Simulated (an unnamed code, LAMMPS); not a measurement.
# Charge trapping in a frame of ionic liquid BMIM+ acetate from 350 K (160 atoms), part 2 of 4

Does an extra electron or hole in a frame of ionic liquid BMIM+ acetate from 350 K (160 atoms) stay spread out, or do the atoms trap it?

unnamed code; Kohn-Sham DFT, PBE+D4, PAW (set soft_2), plane waves.

The cell: 50 C, 10 N, 90 H and 10 O. The network of contacts between molecules at the start is that of the classical potential that made the cell. Only the Γ point is sampled, in a cell whose shortest periodic width is 12 Å. The liquid is relaxed first.

So far. Step 2 (Single point at the start): The r.m.s. force at the start is 1.0 eV/Å. Step 3 (Relaxation): The relaxation converged after 56 steps, 9.37 eV below its start, with a largest force component of 0.045 eV/Å.

### 4. Single point at the relaxed geometry

One more single point at the end of the walk gives the fuller output and checks the residual forces.

File input.yaml:

```yaml
crystal:
  lattice:
    - [11.63918, 0.0, 0.0]
    - [0.0, 11.63918, 0.0]
    - [0.0, 0.0, 11.63918]
  atoms:
    - { symbol: C, position: [0.73014, 0.06044, 0.85388] }
    - { symbol: C, position: [0.80585, 0.12969, 0.7722] }
    - { symbol: C, position: [0.73695, 0.20932, 0.69404] }
    - { symbol: C, position: [0.81392, 0.26712, 0.60567] }
    - { symbol: "N", position: [0.75211, 0.3563, 0.54059] }
    - { symbol: C, position: [0.64215, 0.34795, 0.49727] }
    [... 148 atom lines left out ...]
    - { symbol: C, position: [0.42181, 0.90095, 0.75915] }
    - { symbol: O, position: [0.51092, 0.91644, 0.69647] }
    - { symbol: O, position: [0.3202, 0.8924, 0.72388] }
    - { symbol: H, position: [0.48438, 0.9695, 0.92116] }
    - { symbol: H, position: [0.36436, 0.87441, 0.93648] }
    - { symbol: H, position: [0.50485, 0.82009, 0.90577] }
kpoints:
  mp_grid: { grid: [1, 1, 1] }
hamiltonian:
  xc: pbe
  dispersion: d4
scf:
  occupations: { method: fixed }
output:
  forces: true
  stress: true
  populations: true
  dos:
    method: { smearing: { sigma: 0.1 } }
    de: 0.1
    projected: { site_lists: { C: [C], H: [H], "N": ["N"], O: [O] } }
  eigenvalues: true
  write_density: true
  write_potential: true
  volumetric_format: npy
  elf: true
```

Run with:

```sh
> dft run input.yaml --threads 4 --pin off --max-ram 8192MiB --backend cpu --events-out ev --progress --plain --runs-dir out
```

Numbers of over 12 decimals in the logs are rounded to 6 here.

What it wrote:

```text
[...]
Crystal: 160 atoms, lattice volume = 1576.766 Å³
Basis set: ecut = 420 eV, 31031 PW (Γ), exchange–correlation on 160×160×160 points (8 copies of the dense FFT grid, shifted against one another)
Bands: 360, of which v1, the nominal top of the filled ones, is band 200 counted from 1 (199 counted from 0)
Symmetry: 1 space group operations
[...]
k-points: 1
[...]
SCF iter   1: F=—  HF=-23509.859035 eV  |F-HF|=—  |Δ(HF+E_count)|=         —  Δρ=6.10e-3  dr2=9.96e-1  ethr=1.77e-3  ⟨swp⟩=5.0  Hψ=1249  notcnv=0  defer=156
[...]
SCF iter  10: F=-23509.608162 eV  HF=-23509.608162 eV  |F-HF|=2.65e-8  |Δ(HF+E_count)|=   2.42e-7  Δρ=2.34e-6  dr2=8.89e-8  ethr=2.50e-11  ⟨swp⟩=22.0  Hψ=3633  notcnv=0
SCF 1 converged in 10 iterations: F = -23509.608162 eV  dr2 = 8.89e-8
[...]
WARN: The input density's exchange-correlation potential varies sharply where the density is thin. Do not read a vacuum level from v_tot or v_xc, or from such a field of the output density. On a cell that repeats whose density bears no net charge and no dipole along the vacuum's axis use v_es (v_loc + v_h of the components); [...]
SCF converged after 10 iterations
Free energy (F): -23509.608162 eV
[...]
Internal energy: -23509.608162 eV  (E = F + TS)
E sigma→0 (E₀):  -23509.608162 eV
Fermi energy:    0.554102 eV
[...]
--- Forces (eV/Å), atoms counted from 1 ---
  atom   1  C     -0.00269613     0.00162007    -0.00198241
  atom   2  C     -0.00140897     0.00240204    -0.00110295
  atom   3  C     -0.00317364     0.00357693    -0.00725237
  atom   4  C      0.00449021    -0.00563018     0.00571129
  atom   5  N      0.00370807     0.01043139     0.00347585
  atom   6  C     -0.00223227     0.00265213    -0.00450911
  atom   7  C      0.00938705     0.00889400    -0.00033663
  atom   8  N      0.00767080    -0.01210977     0.00033752
  atom   9  C     -0.00420202     0.00448229    -0.00698089
  atom  10  C     -0.00187007    -0.00674214     0.00611485
  atom  11  H      0.00295195    -0.00298853     0.00131287
  atom  12  H      0.00181574    -0.00156687    -0.00235701
  atom  13  H     -0.00112684     0.00230015     0.00244679
  atom  14  H      0.00020481    -0.00542259    -0.00207008
[...]
atom 159  H      0.00419758     0.00013379     0.00208210
  atom 160  H     -0.00505213     0.00406067    -0.00464070
  max |Σ_I F_I| component: 1.90e-4 eV/Å
--- Stress (GPa, compression-positive) ---
       -0.416482       0.005580       0.073372
        0.005582      -0.079252       0.186517
        0.073371       0.186516      -0.274897
  P = ⅓ Tr σ = -0.2569 GPa (-2.569 kbar)
--- Band table (eV) ---
[...]
--- Löwdin populations: 160 sites ---
  site symbol       q [e]
     0      C      4.4577
     1      C      4.2534
     2      C      4.2556
[...]
159      H      0.8144
  spilling = 0.013020 (of n_electrons = 400.000000)
```

It took 22 s on 4 threads of Arm Neoverse V2, shared host; peak memory 1.9 GiB.

The program notes that the exchange-correlation potential is rough where the density is thin.

Read from the output:

* free energy: -23509.6082 eV
* free energy per atom: -146.9351 eV/atom
* SCF cycles: 10
* pressure: -0.2569 GPa
* r.m.s. force component: 0.00751 eV/Å
* longest force: 0.0492 eV/Å
* Fermi energy: 0.5541 eV
* gap (highest filled to lowest empty level): 2.928 eV
* spilling of the projection: 0.01302

Löwdin charges by element and coordination (they lack the spilled electrons, 0.033 e an atom on average):

```csv
element,coordination,atoms,mean charge (e),spread,least,most
C,all,50,-0.154,0.291,-0.529,0.559
C,3,20,0.118,0.258,-0.0933,0.559
C,4,30,-0.335,0.122,-0.529,-0.158
H,all,90,0.200,0.0272,0.149,0.260
N,all,10,0.0517,0.0093,0.04,0.0659
O,all,10,-0.564,0.0114,-0.585,-0.536
```

States in the cell by windows of 1 eV, zero at the Fermi level; the larger projections on atomic orbitals stand beside the total:

```csv
from (eV),to (eV),total,C p,H s,O p,N p,C s
-14,-13,10.2,1.2,2.4,0.0,1.4,4.8
-13,-12,12.9,2.2,3.4,0.1,0.6,5.9
-12,-11,15.7,4.2,2.7,0.0,3.9,4.2
-11,-10,15.3,5.7,3.4,0.0,1.5,3.8
-10,-9,11.3,4.4,3.1,0.0,0.9,2.4
-9,-8,8.7,4.0,1.7,0.0,1.9,0.8
-8,-7,33.9,15.8,5.9,2.2,6.3,1.9
-7,-6,41.7,23.6,9.1,1.3,5.0,1.2
-6,-5,57.4,32.5,12.6,7.1,2.5,0.4
-5,-4,30.5,17.2,7.4,3.5,1.0,0.2
-4,-3,42.5,21.6,12.3,6.3,1.3,0.2
-3,-2,12.5,5.8,1.7,0.2,4.6,0.0
-2,-1,12.2,7.1,0.1,4.5,0.4,0.0
-1,0,23.3,2.0,0.3,20.2,0.1,0.4
0,1,2.1,0.1,0.0,2.0,0.0,0.0
1,2,0.0,0.0,0.0,0.0,0.0,0.0
2,3,2.1,1.1,0.1,0.0,0.7,0.0
3,4,19.2,11.0,1.9,0.1,3.6,0.6
4,5,17.6,4.4,5.0,1.3,0.3,1.9
```

With fixed occupations the program's Fermi level is the highest filled level; weight inside the gap is the broadening of levels at its edges.

Between -23 and -14 eV lie 70 more states.

The levels nearest the highest filled one (over half full), pooled over k-points and spins:

```csv
level less the highest filled one (eV),occupation
-0.338,2
-0.243,2
-0.201,2
-0.142,2
-0.0188,2
0,2
2.93,0
3.04,0
3.14,0
3.17,0
3.30,0
3.50,0
```

ELF in the ac plane at fractional y = 0.021, with atoms of H and C and N and O within 0.2 Å of it. It is the smooth field of the valence electrons, not physical close to the nuclei.

Values in units of 1e-1, 13 rows by 16 columns, each cell a mean:
```
6.4 5.1 4.9 0.5 4.6 2.3 1.1 7.8 7.4 0.3 1.1 4.1 8.9 7.4 0.4 2.7
3.3 4.9 4.0 1.0 0.1 0.1 1.4 6.2 4.4 1.0 5.6 6.6 8.8 6.2 0.4 0.6
6.5 4.6 7.0 2.1 0.3 0.7 0.8 0.7 0.5 2.3 9.6 8.4 4.0 2.4 1.3 1.9
7.0 9.5 7.7 0.8 0.7 1.3 0.8 2.2 3.6 0.9 2.5 2.0 1.5 7.9 5.8 0.7
3.0 4.9 3.3 0.1 0.2 0.2 0.1 1.2 1.8 0.6 0.1 0.2 0.3 1.4 1.3 2.9
7.9 2.5 2.2 4.4 0.7 0.1 0.1 3.2 8.5 6.8 1.5 1.3 1.2 1.0 5.0 7.5
6.0 2.8 8.2 9.9 5.2 0.1 0.1 3.6 8.0 4.7 7.2 7.1 2.9 0.3 3.6 6.6
4.7 6.3 7.0 6.3 1.9 0.1 0.1 2.1 7.3 6.1 3.8 6.7 5.8 2.3 0.4 3.1
0.9 6.9 9.7 4.6 1.1 3.4 0.7 1.7 5.7 4.8 5.5 5.4 6.9 7.8 0.7 0.7
0.5 1.8 3.0 0.8 6.8 9.8 5.3 0.4 1.0 3.6 6.3 3.6 2.7 3.0 0.2 0.0
7.4 9.0 2.6 1.3 5.6 5.3 7.3 5.2 0.3 0.4 1.8 5.5 4.0 0.2 0.2 0.5
6.2 7.9 2.8 0.9 5.3 5.4 7.4 6.5 0.4 0.2 2.2 7.7 5.8 0.2 0.1 0.8
5.4 6.1 3.3 0.6 4.6 3.0 0.6 0.6 0.7 0.0 0.1 0.4 0.8 0.4 0.1 1.5
```
Columns run along a (11.6 Å), rows up along c (11.6 Å). Atoms in or near the plane, at fractional coordinates: H at (0.78, 0.91), H at (0.67, 0.81), C at (0.33, 0.16), N at (0.07, 0.98), C at (0.08, 0.79), H at (0.33, 0.25), H at (0.07, 0.16), H at (0.08, 0.70), C at (0.58, 0.47), C at (0.74, 0.36), H at (0.53, 0.55), O at (0.98, 0.54), H at (0.19, 0.49).

Electrostatic potential energy in the ac plane at fractional y = 0.021, with atoms of H and C and N and O within 0.2 Å of it. With pseudopotentials it is smooth inside the atoms' cores, unlike the true potential.

Values in eV, 13 rows by 16 columns, each cell a mean:
```
-17 -31  -2   4   4   4   5   3   3   5   5   3  -5   3   5   4
 -2 -10   1   5   5   5   5   4   4   5   1 -19 -20   2   5   4
-13 -39  -8   6   6   6   5   5   6   5 -13 -12  -2   4   5   4
 -2 -27   0   6   7   6   6   6   7   6   5   4   4   2   3   5
  4  -3   4   6   7   7   6   6   6   5   5   5   5   5   6   6
-13   6   5   4   6   6   6   3 -17  -3   2   3   4   5   5 -25
-12   2  -8 -16   4   6   5   4 -14 -36 -18 -14   2   5   5 -14
 -2  -7 -28  -1   5   5   5   5  -2 -18 -12 -24 -10   4   6   3
  5   1 -13   3   5   4   5   5   2  -1 -10 -32 -23   1   5   6
  5   4   4   5   0 -15   3   5   4   3  -3  -2   1   4   6   6
 -2 -11   4   4 -14 -33  -4   4   4   4   3   1   3   5   6   6
 -3 -11   2   3  -6 -17  -1   3   4   4   4   2   3   5   5   4
-10 -20   0   4   3   3   5   5   5   5   5   4   4   5   5   4
```
Columns run along a (11.6 Å; values clipped at the 3rd and 97th percentile), rows up along c (11.6 Å). Atoms in or near the plane, at fractional coordinates: H at (0.78, 0.91), H at (0.67, 0.81), C at (0.33, 0.16), N at (0.07, 0.98), C at (0.08, 0.79), H at (0.33, 0.25), H at (0.07, 0.16), H at (0.08, 0.70), C at (0.58, 0.47), C at (0.74, 0.36), H at (0.53, 0.55), O at (0.98, 0.54), H at (0.19, 0.49).

The highest filled and lowest empty levels differ by 2.93 eV (at Γ alone); a semilocal functional tends to put such gaps too low. In a disordered cell it changes from sample to sample and from frame to frame. Mean Löwdin charges: C -0.15, H +0.20, N +0.05, O -0.56 e (they miss 1.3 % of the electrons, so they add up to more than the cell's charge). The largest share in the top eV of filled states is O p (88 % of the projected weight), and in the lowest eV of empty states C p (62 % of the projected weight).

### 5. An extra electron, atoms held

The electron count changes by one with the atoms held: a vertical process, on a uniform background, with spin and a narrow Fermi–Dirac smearing. Its energy against the neutral cell hangs on the program's zero of potential.

File input.yaml:

```yaml
crystal:
  lattice:
    - [11.63918, 0.0, 0.0]
    - [0.0, 11.63918, 0.0]
    - [0.0, 0.0, 11.63918]
  atoms:
    [... the 160 atom lines of step 4 ...]
total_charge: -1
kpoints:
  mp_grid: { grid: [1, 1, 1] }
hamiltonian:
  xc: pbe
  dispersion: d4
scf:
  occupations: { method: fermi_dirac, width: 0.01 }
  lower_state_search: "off"
output:
  forces: true
  stress: true
  populations: intrinsic
  dos:
    method: { smearing: { sigma: 0.15 } }
    de: 0.1
    projected: { site_lists: { C: [C], H: [H], "N": ["N"], O: [O] } }
  eigenvalues: true
  write_density: true
  write_potential: true
  volumetric_format: npy
magnetization:
  spin_polarized: true
  initial_magnetization: 1
```

What it wrote:

```text
[...]
Crystal: 160 atoms, lattice volume = 1576.766 Å³
Basis set: ecut = 420 eV, 31031 PW (Γ), exchange–correlation on 160×160×160 points (8 copies of the dense FFT grid, shifted against one another)
Bands: 361, of which v1, the nominal top of the filled ones, is band 201 counted from 1 (200 counted from 0)
Symmetry: 1 space group operations
[...]
k-points: 1
[... 9 lines on functional and potentials left out ...]
Starting moments: Σ|m| = 1 μB on 160 of 160 sites
[...]
SCF iter   1: F=—  HF=-23586.539301 eV  |F-HF|=—  |Δ(HF+E_count)|=         —  Δρ=5.77e-2 (↑5.74e-2 ↓5.77e-2)  dr2=2.36e2  dr2_m=1.72e-2  M=1.000 μB ∫|m|=1.018 μB  β_m=1.00  ethr=3.10e-3  ⟨swp⟩=6.0  Hψ=3320  notcnv=0  defer=38
[...]
spin=Collinear: Resta preconditioning applied to the charge; magnetization (m = ρ↑ − ρ↓) channel mixes plain (no charge-response kernel on spin).
SCF iter   2: F=—  HF=-23534.838346 eV  |F-HF|=—  |Δ(HF+E_count)|=         —  Δρ=3.66e-2 (↑3.66e-2 ↓3.66e-2)  dr2=8.61e1  dr2_m=2.14e-2  M=0.234 μB ∫|m|=0.327 μB  β_m=0.30  ethr=3.10e-3  ⟨swp⟩=2.5  Hψ=1217  notcnv=0  defer=304
[...]
spin=Collinear: Kerker preconditioning applied to the charge; magnetization (m = ρ↑ − ρ↓) channel mixes plain (no charge-response kernel on spin).
SCF iter   3: F=—  HF=-23522.157790 eV  |F-HF|=—  |Δ(HF+E_count)|=    1.27e1  Δρ=2.67e-2 (↑2.66e-2 ↓2.67e-2)  dr2=4.77e1  dr2_m=5.48e-3  M=0.942 μB ∫|m|=1.068 μB  β_m=0.30  ethr=3.10e-3  ⟨swp⟩=2.5  Hψ=805  notcnv=0  defer=298
SCF iter   4: F=—  HF=-23506.661148 eV  |F-HF|=—  |Δ(HF+E_count)|=    1.55e1  Δρ=8.15e-3 (↑8.15e-3 ↓7.76e-3)  dr2=6.35e0  dr2_m=1.34e-2  M=0.990 μB ∫|m|=1.180 μB  β_m=0.30  ethr=3.10e-3  ⟨swp⟩=3.5  Hψ=1229  notcnv=0  defer=298
[...]
SCF iter  12: F=—  HF=-23506.034359 eV  |F-HF|=—  |Δ(HF+E_count)|=   5.61e-3  Δρ=1.04e-3 (↑1.04e-3 ↓6.72e-4)  dr2=8.85e-2  dr2_m=4.66e-3  M=0.993 μB ∫|m|=1.063 μB  β_m=0.30  ethr=5.66e-5  ⟨swp⟩=2.0  Hψ=645  notcnv=0  defer=298
[...]
spin-set hold released at iteration 12 (site moments contracting): the magnetisation degrees of freedom join the quasi-Newton model from the next iteration; the mixer history was flushed
SCF iter  13: F=—  HF=-23506.035417 eV  |F-HF|=—  |Δ(HF+E_count)|=   1.06e-3  Δρ=9.99e-4 (↑9.99e-4 ↓5.26e-4)  dr2=6.42e-2  dr2_m=5.32e-3  M=0.999 μB ∫|m|=1.074 μB  β_m=0.30  ethr=2.21e-5  ⟨swp⟩=2.0  Hψ=446  notcnv=0  defer=298
[...]
SCF iter  15: F=—  HF=-23506.035336 eV  |F-HF|=—  |Δ(HF+E_count)|=   5.07e-3  Δρ=9.11e-4 (↑9.11e-4 ↓4.29e-4)  dr2=7.04e-2  dr2_m=3.22e-3  M=1.000 μB ∫|m|=1.079 μB  β_m=0.06  ethr=1.60e-5  ⟨swp⟩=3.0  Hψ=452  notcnv=0  defer=298
[...]
SCF iter  36: F=-23506.035641 eV  HF=-23506.035641 eV  |F-HF|=5.46e-9  |Δ(HF+E_count)|=  1.53e-10  Δρ=3.46e-7 (↑3.46e-7 ↓5.01e-8)  dr2=6.49e-9  dr2_m=4.06e-10  M=1.000 μB ∫|m|=1.109 μB  β_m=0.25  ethr=1.51e-12  ⟨swp⟩=5.0  Hψ=2658  notcnv=0
SCF iter  37: F=-23506.035641 eV  HF=-23506.035641 eV  |F-HF|=3.46e-10  |Δ(HF+E_count)|=  1.46e-11  Δρ=9.88e-8 (↑9.88e-8 ↓2.53e-8)  dr2=4.72e-10  dr2_m=3.81e-11  M=1.000 μB ∫|m|=1.109 μB  ethr=1.51e-12  ⟨swp⟩=5.5  Hψ=2770  notcnv=0
SCF 1 converged in 37 iterations: F = -23506.035641 eV  dr2 = 4.72e-10
[...]
SCF converged after 37 iterations
Magnetization: 1.0000 μB (201.0000 up, 200.0000 down)
Absolute magnetization: 1.1098 μB (∫|ρ↑−ρ↓|, with the PAW one-centre terms)
[...]
Per-site moments (μB) at R_I (Å): [(0.000280718, 0.453746), (9.188226733995182e-5, 0.453170), (-7.546646960623859e-5, 0.452789), (-0.000115547, 0.452148), (0.00444423, [...]
Free energy (F): -23506.035641 eV
[...]
Internal energy: -23506.023281 eV  (E = F + TS)
E sigma→0 (E₀):  -23506.029461 eV
Entropy (-TS):   -0.012360 eV (-0.077 meV/atom)
Fermi energy:    3.767081 eV
[...]
Σ components = -23506.035641   (vs F -23506.035641, Δ=0.00e0)
--- Forces (eV/Å), atoms counted from 1 ---
  atom   1  C      0.00653783    -0.00159259    -0.00087405
  atom   2  C     -0.02905810     0.00966601    -0.01524071
  atom   3  C      0.01050326     0.00865095     0.01534612
  atom   4  C     -0.05539727     0.05935327    -0.10895692
[...]
atom 160  H     -0.01305308     0.01022502    -0.02005692
  max |Σ_I F_I| component: 1.18e-5 eV/Å
--- Stress (GPa, compression-positive) ---
       -0.253173       0.010137       0.144701
        0.010138       0.054097       0.113539
        0.144700       0.113538      -0.229653
  P = ⅓ Tr σ = -0.1429 GPa (-1.429 kbar)
--- Band table (eV) ---
[...]
--- intrinsic populations: 160 sites ---
  site symbol       q [e]    m [muB]
     0      C      4.5179     0.0011
     1      C      4.3042     0.0003
     2      C      4.3046    -0.0001
[...]
159      H      0.8243     0.0002
  spilling = 0.000000 (of n_electrons = 401.000000)
```

Run time: 79 s. Hardware: 4 threads; peak memory 3.2 GiB.

An extra electron, atoms held: the energy stands 3.57 eV above that of the reference, with a moment of 1.00 μB.

The levels nearest the highest filled one (over half full), pooled over k-points and spins:

```csv
level less the highest filled one (eV),occupation
-3.33,1
-3.30,1
-3.30,1
0,0.772
0.0291,0.156
0.0378,0.071
0.0804,0.001
0.131,0
```

Spin density in the ac plane at fractional y = 0.021, with atoms of H and C and N and O within 0.2 Å of it.

Ten even steps from '0' (-0.004 e/Å³) to '9' (0.061 e/Å³), each cell a mean:
```
274730000000000000000000000000000
010100000000000000000000000000000
000000000000000000000000000000000
000000000000000000000000000000000
000000000000000000000000000000000
000000000000000000000000000000000
000000000000000000000000000000000
000000000000000000000000000000000
000000000000000000000000000000000
000000000000000000000000000000000
000000000000000000000000000000000
000000000000000000000012100000000
000000000000000000000023100000000
000000000000000000000000121100000
000000000000000000000001794210000
000000000000000000000001563100000
000000000000000000001100000000000
000000000000000000001110000000000
000000000000000000000000000000000
000000000000000000000000000000000
000000000000000000000000000000000
000000000000000000000000000000000
000110000000000000000000000000000
131421000000000000000000000000000
```
Columns run along a (11.6 Å), rows up along c (11.6 Å). Atoms in or near the plane, at fractional coordinates: H at (0.78, 0.91), H at (0.67, 0.81), C at (0.33, 0.16), N at (0.07, 0.98), C at (0.08, 0.79), H at (0.33, 0.25), H at (0.07, 0.16), H at (0.08, 0.70), C at (0.58, 0.47), C at (0.74, 0.36), H at (0.53, 0.55), O at (0.98, 0.54), H at (0.19, 0.49).

(Part 2 of 4 ends here.)

[Logs are printed without paths, hosts, clocks, repeated set-up lines and the standing remarks that a program may print on its own settings, such as how far it seeks lower states.]

[Hosts, paths, dates, database ids (printed as entryN), source tags and the programs' standing remarks are cut or masked in the printed files.]
